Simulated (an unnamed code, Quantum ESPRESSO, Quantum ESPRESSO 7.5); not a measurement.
# W2CO2 MXene, 1 layer: biaxial strain by an ASE script

Wanted: deformation of the bands of W2CO2 MXene, 1 layer, driven from Python.

Main program and level: Quantum ESPRESSO 7.5; plane-wave DFT, PBE, GBRV ultrasoft pseudopotentials (geometry by the unnamed code with PAW datasets; geometry under PBE).

## 1. The structure

The cell holds 5 atoms: 2 O, 2 W and 1 C. Cell: a = 3.125 Å, b = 3.125 Å, c = 19.684 Å, α = 90.0°, β = 90.0°, γ = 120.0°. It derives from W2CO2. Vacuum lies along c.

## 2. Geometry from the unnamed code

A relaxation in the unnamed code fixes the structure of this slab for the runs on it.

Contents of input.yaml:

```yaml
crystal:
  lattice:
    - [3.125408, 0.0, 0.0]
    - [-1.562704, 2.7066827252, 0.0]
    - [0.0, 0.0, 19.6843915819]
  atoms:
    - { symbol: O, position: [0.3333333333, 0.6666666667, 0.3810125382] }
    - { symbol: W, position: [0.6666666667, 0.3333333333, 0.4373512397] }
    - { symbol: C, position: [0.0, 0.0, 0.5] }
    - { symbol: W, position: [0.3333333333, 0.6666666667, 0.5626487603] }
    - { symbol: O, position: [0.6666666667, 0.3333333333, 0.6189874618] }
kpoints:
  mp_grid: { grid: [12, 12, 1] }
hamiltonian:
  xc: pbe
scf:
  occupations: { method: fermi_dirac, width: 0.05 }
  convergence: { dr2_threshold: 1.0e-08 }
efield:
  axis: 3
  dipole_correction: true
  ramp_position: 0.97
  ramp_width: 0.04
relax:
  f_tol: 0.01
  cell: { fix: [c, alpha, beta] }
output:
  write_potential: true
  write_density: true
  volumetric_format: npy
```

Command:

```console
> dft run input.yaml --threads 2 --pin off --max-ram 4096MiB --backend cpu --events-out ev --progress --plain --runs-dir out
```

Numbers of over 12 decimals in the logs are rounded to 6 here.

What it wrote:

```text
Warning: relax.cell: scf.convergence.dr2_threshold = 1e-8 eV is looser than the 5e-10 eV advised for a relaxation that steers and ends on the stress (1e-10 eV for each atom of the cell: 5). What an SCF threshold leaves in a stress goes as its square root, and in the free energy as the threshold itself, and one threshold admits the most on a small cell: [figures from the program's tests cut] Set scf.convergence.dr2_threshold to 5e-10 eV or tighter. The threshold is an SCF's pass mark: one that does not reach it within its budget of iterations ends unconverged, or closes short of it on a stop that the run arms, and scf.convergence.dr2_threshold's page says what that costs each kind of run
Engine: dft, x86_64-unknown-linux-gnu
Pseudopotentials: kind: paw
Pseudopotential: O, paw, valence charge 6, recommended cutoff 420 eV (normal), O.paw
Pseudopotential: W, paw, valence charge 14, recommended cutoff 420 eV (normal), W.paw
Pseudopotential: C, paw, valence charge 4, recommended cutoff 420 eV (normal), C.paw
Functional definition: PBE
  parameter kappa = 0.804
  parameter beta = 0.066725
  exchange = pbe_x(kappa = kappa, mu = beta*pi^2/3)
  correlation = pbe_c(beta = beta)
Crystal: 5 atoms, lattice volume = 166.520 Å³
Basis set: ecut = 420 eV, 3221 PW (Γ), exchange–correlation on 48×48×270 points (8 copies of the dense FFT grid, shifted against one another)
Bands: 27, of which v1, the nominal top of the filled ones, is band 22 counted from 1 (21 counted from 0)
Symmetry: 6 space group operations
k-points: 19 of 144 (time reversal used)
Non-local potential: O, projectors of the file, l = 0: 2, l = 1: 2, l = 2: 1
Non-local potential: W, projectors of the file, l = 0: 3, l = 1: 2, l = 2: 2, l = 3: 1
Non-local potential: C, projectors of the file, l = 0: 2, l = 1: 2, l = 2: 1
PAW form: soft (Blöchl's): semilocal exchange-correlation on the pseudo side does not see the compensation charge
PAW one-centre angular grid: O, 110 points (default); XC on 64 Gauss nodes
PAW one-centre angular grid: W, 590 points (default); XC on 64 Gauss nodes
PAW one-centre angular grid: C, 110 points (default); XC on 64 Gauss nodes
Initial density: superposition of atomic densities (neutral atoms: chi_scale 0, normalization atom), corrected by the library's trained network
Initial wavefunctions: pseudopotential atomic-orbital guess
Functional: x = pbe(κ = 0.804, μ = 0.219515), c = pbe(β = 0.066725)
SCF iter   1: F=—  HF=-22154.357505 eV  |F-HF|=—  |Δ(HF+E_count)|=         —  Δρ=6.00e-3  dr2=8.47e-2  ethr=1.77e-3  p=-0.000 e·Å  D=-3.35e-4 V/Å  ΔV_dip=0.01 eV  dr2_dipole=1.45e-6  V_vac-E_F(+/−)=5.73/5.72 eV  ⟨swp⟩=9.2  Hψ=3034  notcnv=0
efield: sawtooth ramp at fractional position 0.9700 (set: `efield.ramp_position`, or a place that a band, a saddle search or an elastic batch's reference lends), width 0.0400; the density the first Hamiltonian is built on has a dipole p = -0.000 e·Å; the dipole correction subtracts the counter field D = -3.35e-4 V/Å, which shifts the + side's vacuum level by +0.01 eV against the − side's; the planar-averaged density in the ramp window peaks in size at 2.6e-5 e/Å³
preconditioner: auto → LDOS  [metal: Δε(μ)=0.027 eV  Ē_g=9.011 eV  σ=0.050 eV  W_gap=0.14  n_scr=12 (ndim 8)  ℏωp=15.2 eV  f_vac=0.637  D(μ)=3.68/eV (n_scr^D=12)  β→1.0]
SCF iter   2: F=—  HF=-22154.347927 eV  |F-HF|=—  |Δ(HF+E_count)|=   9.58e-3  Δρ=3.49e-3  dr2=1.73e-2  ethr=1.93e-4  p=-0.000 e·Å  D=-1.03e-4 V/Å  ΔV_dip=0.00 eV  dr2_dipole=1.07e-6  V_vac-E_F(+/−)=5.35/5.35 eV  ⟨swp⟩=3.2  Hψ=1121  notcnv=0
SCF iter   3: F=—  HF=-22154.344839 eV  |F-HF|=—  |Δ(HF+E_count)|=   3.09e-3  Δρ=1.23e-3  dr2=1.98e-3  ethr=3.94e-5  p=-0.000 e·Å  D=-4.47e-5 V/Å  ΔV_dip=0.00 eV  dr2_dipole=2.73e-7  V_vac-E_F(+/−)=5.44/5.44 eV  ⟨swp⟩=2.9  Hψ=1233  notcnv=0
SCF iter   4: F=—  HF=-22154.344433 eV  |F-HF|=—  |Δ(HF+E_count)|=   4.07e-4  Δρ=1.65e-4  dr2=6.85e-5  ethr=4.51e-6  p=-0.000 e·Å  D=-1.92e-5 V/Å  ΔV_dip=0.00 eV  dr2_dipole=7.18e-8  V_vac-E_F(+/−)=5.42/5.42 eV  ⟨swp⟩=2.1  Hψ=778  notcnv=0
SCF iter   5: F=—  HF=-22154.344467 eV  |F-HF|=—  |Δ(HF+E_count)|=   3.40e-5  Δρ=5.13e-5  dr2=3.73e-6  ethr=1.56e-7  p=-0.000 e·Å  D=-5.13e-6 V/Å  ΔV_dip=0.00 eV  dr2_dipole=6.77e-9  V_vac-E_F(+/−)=5.41/5.41 eV  ⟨swp⟩=3.1  Hψ=1009  notcnv=0
SCF iter   6: F=—  HF=-22154.344395 eV  |F-HF|=—  |Δ(HF+E_count)|=   7.16e-5  Δρ=1.15e-5  dr2=1.64e-7  ethr=8.49e-9  p=-0.000 e·Å  D=-3.55e-6 V/Å  ΔV_dip=0.00 eV  dr2_dipole=1.39e-9  V_vac-E_F(+/−)=5.41/5.41 eV  ⟨swp⟩=2.1  Hψ=907  notcnv=0
SCF iter   7: F=-22154.344396 eV  HF=-22154.344396 eV  |F-HF|=3.63e-8  |Δ(HF+E_count)|=   5.10e-7  Δρ=2.47e-6  dr2=7.62e-9  ethr=2.27e-11  p=-0.000 e·Å  D=-3.40e-6 V/Å  ΔV_dip=0.00 eV  dr2_dipole=1.46e-10  V_vac-E_F(+/−)=5.41/5.41 eV  ⟨swp⟩=9.9  Hψ=4918  notcnv=0
SCF 1 converged in 7 iterations: F = -22154.344396 eV  dr2 = 7.62e-9
  greatest PAW one-centre occupation: 1.000 electrons in one spin orbital (limit 2), on the W atom at site 3 (counted from 0), in its partial waves of l = 0
relax step   1: F+E_penalty+E_count = -22154.34439564 eV  Δ(F+E_penalty+E_count) = +0.000e0 eV  max|allowed force component| = 2.448e0 eV/Å  Δτ_max = 0.0000 Å  P = -5.054 GPa  Ω = 166.520 Å³  fix = [c, alpha, beta]  reactions: c -6.297 GPa  (7 SCF iters, accepted)
Crystal: 5 atoms, lattice volume = 165.667 Å³
Initial density: handed on by an earlier stage of this run
Initial wavefunctions: those handed on with the density
iter 1 solved again at ethr=9.43e-4 eV; its pass at ethr=3.10e-3 eV (dr2=4.15e-1 eV) is discarded
SCF iter   1: F=—  HF=-22154.701070 eV  |F-HF|=—  |Δ(HF+E_count)|=         —  Δρ=2.06e-2  dr2=4.19e-1  ethr=9.43e-4  p=0.000 e·Å  D=5.12e-6 V/Å  ΔV_dip=-0.00 eV  dr2_dipole=1.10e-10  V_vac-E_F(+/−)=6.25/6.25 eV  ⟨swp⟩=1.1  Hψ=4002  notcnv=0
efield: sawtooth ramp at fractional position 0.9700 (set: `efield.ramp_position`, or a place that a band, a saddle search or an elastic batch's reference lends), width 0.0400; the density the first Hamiltonian is built on has a dipole p = 0.000 e·Å; the dipole correction subtracts the counter field D = 5.12e-6 V/Å, which shifts the + side's vacuum level by -0.00 eV against the − side's; the planar-averaged density in the ramp window peaks in size at 2.0e-6 e/Å³
preconditioner: auto → LDOS  [insulator: Δε(μ)=0.136 eV  Ē_g=9.638 eV  σ=0.050 eV  W_gap=0.51  n_scr=12 (ndim 8)  ℏωp=15.3 eV  f_vac=0.662  D(μ)=1.48/eV (n_scr^D=6)  ε∞_Penn≈3.5  β→1.0]
[...]
SCF iter   8: F=-22154.746541 eV  HF=-22154.746541 eV  |F-HF|=7.23e-9  |Δ(HF+E_count)|=   6.31e-8  Δρ=8.34e-7  dr2=6.66e-10  ethr=2.27e-11  p=0.000 e·Å  D=2.33e-6 V/Å  ΔV_dip=-0.00 eV  dr2_dipole=1.85e-12  V_vac-E_F(+/−)=5.62/5.62 eV  ⟨swp⟩=11.9  Hψ=4337  notcnv=0
SCF 3 converged in 8 iterations: F = -22154.746541 eV  dr2 = 6.66e-10
relax step   3: F+E_penalty+E_count = -22154.74654120 eV  Δ(F+E_penalty+E_count) = -1.191e-1 eV  max|allowed force component| = 1.059e0 eV/Å  Δτ_max = 0.1385 Å  P = -0.733 GPa  Ω = 162.837 Å³  energy of the carried Pulay correction = +4.649e-3 eV  fix = [c, alpha, beta]  reactions: c -2.848 GPa  (8 SCF iters, accepted)
[...]
relax step   4: F+E_penalty+E_count = -22154.79722405 eV  Δ(F+E_penalty+E_count) = -5.068e-2 eV  max|allowed force component| = 2.177e-1 eV/Å  Δτ_max = 0.0472 Å  P = -0.163 GPa  Ω = 164.976 Å³  energy of the carried Pulay correction = +1.936e-3 eV  fix = [c, alpha, beta]  reactions: c -0.399 GPa  (7 SCF iters, accepted)
[...]
relax step   5: F+E_penalty+E_count = -22154.79715280 eV  Δ(F+E_penalty+E_count) = +7.125e-5 eV  max|allowed force component| = 1.647e-1 eV/Å  Δτ_max = 0.0081 Å  P = -0.164 GPa  Ω = 165.123 Å³  energy of the carried Pulay correction = +1.751e-3 eV  fix = [c, alpha, beta]  reactions: c -0.211 GPa  (6 SCF iters, accepted)
[...]
relax step   6: F+E_penalty+E_count = -22154.79832066 eV  Δ(F+E_penalty+E_count) = -1.168e-3 eV  max|allowed force component| = 5.399e-3 eV/Å  Δτ_max = 0.0074 Å  P = +0.011 GPa  Ω = 165.136 Å³  energy of the carried Pulay correction = +1.735e-3 eV  fix = [c, alpha, beta]  reactions: c +0.030 GPa  (6 SCF iters, accepted)
Initial wavefunctions: pseudopotential atomic-orbital guess (no wavefunctions were taken with the density)
iter 1 solved again at ethr=3.77e-7 eV; its pass at ethr=3.10e-3 eV (dr2=1.66e-4 eV) is discarded
SCF iter   1: F=—  HF=-22154.796797 eV  |F-HF|=—  |Δ(HF+E_count)|=         —  Δρ=3.97e-5  dr2=4.17e-7  ethr=3.77e-7  p=0.000 e·Å  D=6.64e-6 V/Å  ΔV_dip=-0.00 eV  dr2_dipole=7.06e-12  V_vac-E_F(+/−)=5.83/5.83 eV  ⟨swp⟩=4.6  Hψ=4743  notcnv=0
efield: sawtooth ramp at fractional position 0.9700 (set: `efield.ramp_position`, or a place that a band, a saddle search or an elastic batch's reference lends), width 0.0400; the density the first Hamiltonian is built on has a dipole p = 0.000 e·Å; the dipole correction subtracts the counter field D = 6.64e-6 V/Å, which shifts the + side's vacuum level by -0.00 eV against the − side's; the planar-averaged density in the ramp window peaks in size at 5.8e-6 e/Å³
preconditioner: auto → LDOS  [insulator: Δε(μ)=0.232 eV  Ē_g=9.322 eV  σ=0.050 eV  W_gap=0.62  n_scr=12 (ndim 8)  ℏωp=15.3 eV  f_vac=0.648  D(μ)=1.30/eV (n_scr^D=6)  ε∞_Penn≈3.7  β→1.0]
SCF iter   2: F=—  HF=-22154.796683 eV  |F-HF|=—  |Δ(HF+E_count)|=   1.14e-4  Δρ=2.20e-5  dr2=6.26e-7  ethr=9.48e-10  p=0.000 e·Å  D=7.26e-6 V/Å  ΔV_dip=-0.00 eV  dr2_dipole=3.60e-11  V_vac-E_F(+/−)=5.83/5.83 eV  ⟨swp⟩=4.3  Hψ=1453  notcnv=0
SCF iter   3: F=—  HF=-22154.796683 eV  |F-HF|=—  |Δ(HF+E_count)|=   1.08e-7  Δρ=8.76e-6  dr2=1.28e-7  ethr=9.48e-10  p=0.000 e·Å  D=6.61e-6 V/Å  ΔV_dip=-0.00 eV  dr2_dipole=9.82e-13  V_vac-E_F(+/−)=5.83/5.83 eV  ⟨swp⟩=2.6  Hψ=833  notcnv=0
SCF iter   4: F=-22154.796683 eV  HF=-22154.796683 eV  |F-HF|=5.40e-9  |Δ(HF+E_count)|=   9.95e-9  Δρ=2.21e-6  dr2=6.74e-9  ethr=2.27e-11  p=0.000 e·Å  D=6.63e-6 V/Å  ΔV_dip=-0.00 eV  dr2_dipole=1.48e-12  V_vac-E_F(+/−)=5.83/5.83 eV  ⟨swp⟩=13.8  Hψ=4975  notcnv=0
SCF 7 converged in 4 iterations: F = -22154.796683 eV  dr2 = 6.74e-9
relax step   7: F+E_penalty+E_count = -22154.79668267 eV  Δ(F+E_penalty+E_count) = +1.638e-3 eV  max|allowed force component| = 5.285e-3 eV/Å  Δτ_max = 0.0000 Å  P = -0.004 GPa  Ω = 165.136 Å³  fix = [c, alpha, beta]  reactions: c +0.023 GPa  stress off target by 1.79e-2 GPa on what of the cell is left free  SCF on the basis re-selected at this cell (its energy is not comparable with the rows above)  (4 SCF iters)
basis re-selected at this cell: Δ(F+E_penalty+E_count) = +1.638e-3 eV, ΔP = -0.016 GPa vs the last step (what re-selecting the basis moved, of the pressure what is left beyond the Pulay correction that the steps carried, after the strain that the cell walked since its last selection, with what the two solves' SCF thresholds leave and, on support functions, any second-order correction that the steps lacked; it is no m [...]
WARN: The output density's exchange-correlation potential varies sharply where the density is thin. Do not read a vacuum level from v_tot or v_xc, or from such a field of the output density. On a cell that repeats whose density bears no net charge and no dipole along the vacuum's axis use v_es (v_loc + v_h of the components); under efield.dipole_correction with no amplitude use v_es + v_field, which holds any externa [...]
SCF converged after 4 iterations
Free energy (F): -22154.796683 eV
Harris-Foulkes:  -22154.796683 eV  (|F-HF|=5.40e-9)
Internal energy: -22154.785837 eV  (E = F + TS)
E sigma→0 (E₀):  -22154.791260 eV
Entropy (-TS):   -0.010846 eV (-2.169 meV/atom)
Fermi energy:    1.731215 eV
Dipole field:    D = 0.000008 V/Å  (p = 0.000008 e·Å, saw-weighted, corrected)
Work function:   Φ+ = 5.8295 eV   Φ− = 5.8296 eV
Levels:          The Fermi level and band energies are counted from a zero that moves with the ramp; work functions are not
--- Per-component energies (eV) ---
  E_band       = -920.947859
  E_kinetic    = 1341.838386
  E_local      = -38500.699505  (includes V_loc(G=0)·N_el)
  E_nonlocal   = 121.807978
  E_hartree    = 18584.285854
  E_xc         = -729.986977
  E_vxc        = -726.024443  (∫ρ·V_xc dr)
  E_paw        = -17538.919721  (= ΣΔE_a)
  E_vpaw       = -326.451983  (= ΣTr[D̂ρ^β])
  E_aug_tail   = 0.004698  (compensation charges beyond the density's cutoff)
  E_efield     = 0.000000  (sawtooth field / dipole correction)
  E_vefield    = -0.000073  (∫n·V_field dr)
  E_ewald      = 14566.883450
  E_smearing   = -0.010846  (= −TS)
  E_closure    = 0.000000  (closes the sum)
  Σ components = -22154.796683   (vs F -22154.796683, Δ=0.00e0)
--- Forces (eV/Å), atoms counted from 1 ---
  atom   1  O      0.00000000    -0.00000000    -0.00528484
  atom   2  W      0.00000000     0.00000000    -0.00068408
  atom   3  C      0.00000000     0.00000000     0.00000094
  atom   4  W      0.00000000    -0.00000000     0.00068178
  atom   5  O      0.00000000     0.00000000     0.00528509
  max |Σ_I F_I| component: 1.10e-6 eV/Å
--- Stress (GPa, compression-positive) ---
       -0.017893      -0.000000       0.000000
       -0.000000      -0.017893      -0.000000
        0.000000      -0.000000       0.022982
  P = ⅓ Tr σ = -0.0043 GPa (-0.043 kbar)
--- Band table (eV; the first three rows and the last of 19) ---
  k-point 0: bands = [... 18 lower, -1.1257, -1.1257, -0.8770, -0.8770, 0.9139, 2.3934, 2.3934, 3.1366, ... 1 higher]
  k-point 1: bands = [... 18 lower, -1.7754, -1.0937, -0.4835, -0.2160, 1.0084, 2.4941, 2.5050, 3.2820, ... 1 higher]
  k-point 2: bands = [... 18 lower, -2.3372, -1.2076, -0.5236, 0.4189, 1.4246, 2.6638, 2.8833, 3.6321, ... 1 higher]
  k-point 18: bands = [... 18 lower, -2.8453, -2.8453, 0.9976, 1.0886, 1.0886, 3.5396, 3.5396, 4.2420, ... 1 higher]
--- Relaxed structure (6 steps of the walk, 6 accepted, 1 SCFs on fresh bases) ---
  F+E_penalty+E_count = -22154.79668267 eV   max|allowed force component| = 5.285e-3 eV/Å   (the final SCF, on the basis selected at the relaxed cell)
  cell:  # Å, volume = 165.1364 Å³
    - [3.112397, 0, 0]
    - [-1.556199, 2.695415, 0]
    - [0, 0, 19.6843915819]
  atoms:
    - { symbol: O, position: [0.333333, 0.666667, 0.386265] }
    - { symbol: W, position: [0.666667, 0.333333, 0.443901] }
    - { symbol: C, position: [0, 0, 0.500000] }
    - { symbol: W, position: [0.333333, 0.666667, 0.556099] }
    - { symbol: O, position: [0.666667, 0.333333, 0.613735] }
```

Wall time 15 s (2 threads of Intel Xeon 6975P-C (Granite Rapids), shared host); peak memory 0.5 GiB; 28 s of CPU time.

The steps of the relaxation:

| step | energy less that of the first step (eV) | largest force component (eV/Å) | pressure (GPa) | volume (Å³) |
| --- | --- | --- | --- | --- |
| 1 | 0.0000 | 2.4478 | -5.05 | 166.52 |
| 2 | -0.2830 | 2.0686 | 3.79 | 165.67 |
| 3 | -0.4021 | 1.0586 | -0.73 | 162.84 |
| 4 | -0.4528 | 0.2177 | -0.16 | 164.98 |
| 5 | -0.4528 | 0.1647 | -0.16 | 165.12 |
| 6 | -0.4539 | 0.0054 | 0.01 | 165.14 |
| 7* | -0.4523 | 0.0053 | 0.00 | 165.14 |

Relaxation steps marked * repeat the geometry before them on a plane-wave basis chosen anew for their cell, so energy and pressure can jump there.

Forces are held to the 6 operations that the run works with; a distortion that breaks them can't arise in this run.

| cell as run | before | after | change |
| --- | --- | --- | --- |
| a (Å) | 3.125 | 3.112 | -0.4 % |
| b (Å) | 3.125 | 3.112 | -0.4 % |

The atoms that moved most (Å, along periodic axes as changes of fractional coordinates times the final cell, across vacuum about the mean position):

| atom | dx | dy | dz | length |
| --- | --- | --- | --- | --- |
| W4 | 0.000 | 0.000 | -0.129 | 0.129 |
| W2 | 0.000 | 0.000 | 0.129 | 0.129 |
| O1 | 0.000 | 0.000 | 0.103 | 0.103 |
| O5 | 0.000 | 0.000 | -0.103 | 0.103 |

The relaxed structure:

```xyz
5
Lattice="3.1124 0.0000 0.0000 -1.5562 2.6954 0.0000 0.0000 0.0000 19.6844" Properties=species:S:1:pos:R:3
O     0.0000    1.7969    7.6034
W     1.5562    0.8985    8.7379
C     0.0000    0.0000    9.8422
W     0.0000    1.7969   10.9465
O     1.5562    0.8985   12.0810
```

This step gave:

| Property | Result |
| --- | --- |
| free energy | -22154.7967 eV |
| energy at zero smearing | -22154.7913 eV |
| smearing term TS | 0.01085 eV |
| Fermi energy | 1.731 eV |
| symmetry operations | 6 |
| work function of the upper face | 5.829 eV |
| work function of the lower face | 5.830 eV |
| dipole along the normal | 7.70e-6 e·Å |

(Continued in part 2 of 2.)

[Logs are printed without paths, hosts, clocks, repeated set-up lines and the standing remarks that a program may print on its own settings, such as how far it seeks lower states.]

[Hosts, paths, dates, database ids (printed as entryN), source tags and the programs' standing remarks are cut or masked in the printed files.]

[Maps of the electrostatic potential energy from the unnamed code leave out the sawtooth potential of an applied field or a dipole correction, so their vacuum need not be flat; planar profiles and work functions include it.]
